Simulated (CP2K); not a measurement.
Two runs for the C K edge of 3-fluoropyridine. Run A: CP2K XAS_TDP, all-electron GAPW, PBEh(45%), aug-cc-pVDZ, TDA, no relativity. Run B differs in one setting.

First lines with a strength over 0.0015. A:

| atom | energy (eV) | states | strength, one atom |
| --- | --- | --- | --- |
| C2 (bonded to 2 C and F) | 283.59 | 1 | 0.0587 |
|  | 286.13 | 1 | 0.0472 |
|  | 288.57 | 1 | 0.0022 |
|  | 289.33 | 1 | 0.0050 |
|  | 289.58 | 1 | 0.0029 |
| C3 (bonded to 2 C and H) | 281.33 | 1 | 0.0521 |
|  | 284.89 | 1 | 0.0128 |
|  | 285.86 | 1 | 0.0018 |
|  | 286.10 | 1 | 0.0029 |
|  | 286.63 | 2 | 0.0033 |
| C4 (bonded to 2 C and H) | 281.43 | 1 | 0.0511 |
|  | 284.57 | 1 | 0.0122 |
|  | 285.83 | 1 | 0.0020 |
|  | 286.28 | 1 | 0.0050 |
|  | 286.88 | 1 | 0.0026 |
| C5 (bonded to C, N and H) | 281.83 | 1 | 0.0551 |
|  | 285.29 | 1 | 0.0112 |
|  | 286.31 | 1 | 0.0033 |
|  | 286.92 | 1 | 0.0021 |
|  | 287.06 | 1 | 0.0019 |
| C7 (bonded to C, N and H) | 281.78 | 1 | 0.0523 |
|  | 283.93 | 1 | 0.0020 |
|  | 285.65 | 1 | 0.0126 |
|  | 286.31 | 1 | 0.0054 |
|  | 287.11 | 1 | 0.0025 |

B:

| atom | energy (eV) | states | strength, one atom |
| --- | --- | --- | --- |
| C2 (bonded to 2 C and F) | 289.40 | 1 | 0.0576 |
|  | 291.95 | 1 | 0.0463 |
|  | 294.38 | 1 | 0.0022 |
|  | 295.14 | 1 | 0.0049 |
|  | 295.39 | 1 | 0.0029 |
| C3 (bonded to 2 C and H) | 287.18 | 1 | 0.0510 |
|  | 290.74 | 1 | 0.0125 |
|  | 291.70 | 1 | 0.0018 |
|  | 291.95 | 1 | 0.0029 |
|  | 292.48 | 2 | 0.0032 |
| C4 (bonded to 2 C and H) | 287.22 | 1 | 0.0501 |
|  | 290.37 | 1 | 0.0120 |
|  | 291.62 | 1 | 0.0020 |
|  | 292.08 | 1 | 0.0049 |
|  | 292.67 | 1 | 0.0026 |
| C5 (bonded to C, N and H) | 287.62 | 1 | 0.0540 |
|  | 291.08 | 1 | 0.0109 |
|  | 292.10 | 1 | 0.0032 |
|  | 292.72 | 1 | 0.0021 |
|  | 292.85 | 1 | 0.0019 |
| C7 (bonded to C, N and H) | 287.55 | 1 | 0.0513 |
|  | 289.70 | 1 | 0.0020 |
|  | 291.42 | 1 | 0.0124 |
|  | 292.07 | 1 | 0.0053 |
|  | 292.87 | 1 | 0.0025 |

Which was it: the functional, scalar relativity switched on, GW2X switched on, the basis?

GW2X switched on. GW2X shifts an atom's lines together and keeps their spacings. Against PBEh(45%) in aug-cc-pVDZ, the leading lines move by +5.81 eV (C2, to 289.40), +5.85 eV (C3, to 287.18), +5.79 eV (C4, to 287.22), +5.79 eV (C5, to 287.62) and +5.77 eV (C7, to 287.55).

Measured cost of the runs behind these results (CP2K, core-level spectrum, PBEh(45%), all-electron, C5H4FN, 11 atoms, basis aug-cc-pVDZ): 2 runs, 53 s to 1.9 min each, on 2 threads of Arm Neoverse V1, shared host.

[Hosts, paths, dates, database ids (printed as entryN), source tags and the programs' standing remarks are cut or masked in the printed files.]
